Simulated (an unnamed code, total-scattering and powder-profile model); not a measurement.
# Local structure from G(r)

The sample is crystalline CoBiS3. G(r) = 4πr[ρ(r) − ρ₀] is calculated in real space: each pair gives a Gaussian of variance (Ui + Uj)(1 − δ₂/r² + Qbroad²r²) and weight bi bj/⟨b⟩², damped by exp(−(Qdamp r)²/2) and cut at Qmax. Settings: neutron weights, Uiso Bi 0.0066, Co 0.0094, S 0.0127 Å², Qmax 25 Å⁻¹, Qdamp 0.02 Å⁻¹, Qbroad 0 Å⁻¹, δ₂ 2 Å², r up to 20.0 Å.

r in Å, G in Å⁻²: 0.90 -0.6, 1.00 -0.7, 1.10 -0.8, 1.20 -0.8, 1.30 -0.9, 1.40 -0.9, 1.50 -1.0, 1.60 -1.1, 1.70 -1.1, 1.80 -1.2, 1.90 -1.3, 2.00 -1.2, 2.10 -0.8, 2.20 0.0, 2.30 0.0, 2.40 -0.8, 2.50 -1.5, 2.60 -1.7, 2.70 -1.8, 2.80 -1.8, 2.90 -1.3, 3.00 1.0, 3.10 5.3, 3.20 7.6, 3.30 4.8, 3.40 0.5, 3.50 -1.7, 3.60 -2.3, 3.70 -1.8, 3.80 -0.2, 3.90 1.1, 4.00 0.2, 4.10 -1.7, 4.20 -2.4, 4.30 -1.8, 4.40 0.6, 4.50 2.9, 4.60 1.6, 4.70 -1.2, 4.80 -2.3, 4.90 -1.9, 5.00 -1.1, 5.10 -1.0, 5.20 -1.5, 5.30 -0.6, 5.40 2.9, 5.50 6.4, 5.60 5.6, 5.70 1.3, 5.80 -2.2, 5.90 -3.6, 6.00 -3.9, 6.10 -3.6, 6.20 -1.9, 6.30 1.9, 6.40 4.0, 6.50 1.5, 6.60 -1.6, 6.70 -2.1, 6.80 -1.9, 6.90 -1.4, 7.00 0.6, 7.10 3.0, 7.20 3.0, 7.30 1.1, 7.40 0.8, 7.50 1.1, 7.60 -0.3, 7.70 -1.2, 7.80 -0.6, 7.90 -1.2, 8.00 -2.8, 8.10 -3.1, 8.20 -1.4, 8.30 2.5, 8.40 7.0, 8.50 7.1, 8.60 2.2, 8.70 -2.7, 8.80 -4.7, 8.90 -4.4, 9.00 -3.0, 9.10 -2.7, 9.20 -2.9, 9.30 -2.2, 9.40 -0.4, 9.50 2.2, 9.60 3.3, 9.70 2.2, 9.80 0.8, 9.90 0.5, 10.00 2.6, 10.10 4.5, 10.20 2.3, 10.30 -1.3, 10.40 -2.1, 10.50 -1.3, 10.60 -1.2, 10.70 -2.7, 10.80 -4.4, 10.90 -3.2, 11.00 0.8, 11.10 2.3, 11.20 0.0, 11.30 -0.4, 11.40 3.8, 11.50 7.9, 11.60 7.4, 11.70 3.4, 11.80 -1.3

Q: Which pairs make the first peaks, at what distances and how many?

| maximum (Å) | G (Å⁻²) | heaviest pairs near it |
| --- | --- | --- |
| 2.25 | 0.1 | Co–S 2.260 Å, 6 per Co on average |
| 3.20 | 7.7 | Bi–S 3.196 Å, 12 per Bi on average; S–S 3.196 Å, 8 per S on average |
| 3.91 | 1.2 | Bi–Co 3.914 Å, 8 per Bi on average |

Weights bi bj/⟨b⟩² an atom pair: Bi–Bi 4.76, Bi–Co 1.39, Bi–S 1.59, Co–Co 0.41, Co–S 0.46, S–S 0.53.

Some elements scatter nearly alike (Co and S), so their split among the neighbours comes from the model, not from G(r).

Below the shortest distance G follows −4πρ₀r with ρ₀ = 0.0541 Å⁻³, a slope of -0.680 Å⁻³. The cut at Qmax adds ripples of period 2π/Qmax = 0.25 Å.

The structure:

Space group R-3m (no. 166), a = 6.3907 Å, c = 7.8322 Å.

| site | atom | x | y | z |
| --- | --- | --- | --- | --- |
| 3a | Bi | 0 | 0 | 0 |
| 3b | Co | 1/3 | 2/3 | 1/6 |
| 9e | S | 1/6 | 1/3 | 1/3 |

The structure is made up (other elements in a known structure type) and was relaxed with DFT (PBE) in that symmetry; it need not be stable.

The run (unnamed code, cell relaxation, PBE, spin-polarised, CoBiS3, 5 atoms, k-mesh 6×6×6, cutoff 420 eV) took 21 s on 4 threads of Arm Neoverse V2, shared host.

[A formula made up here can match a known compound.]
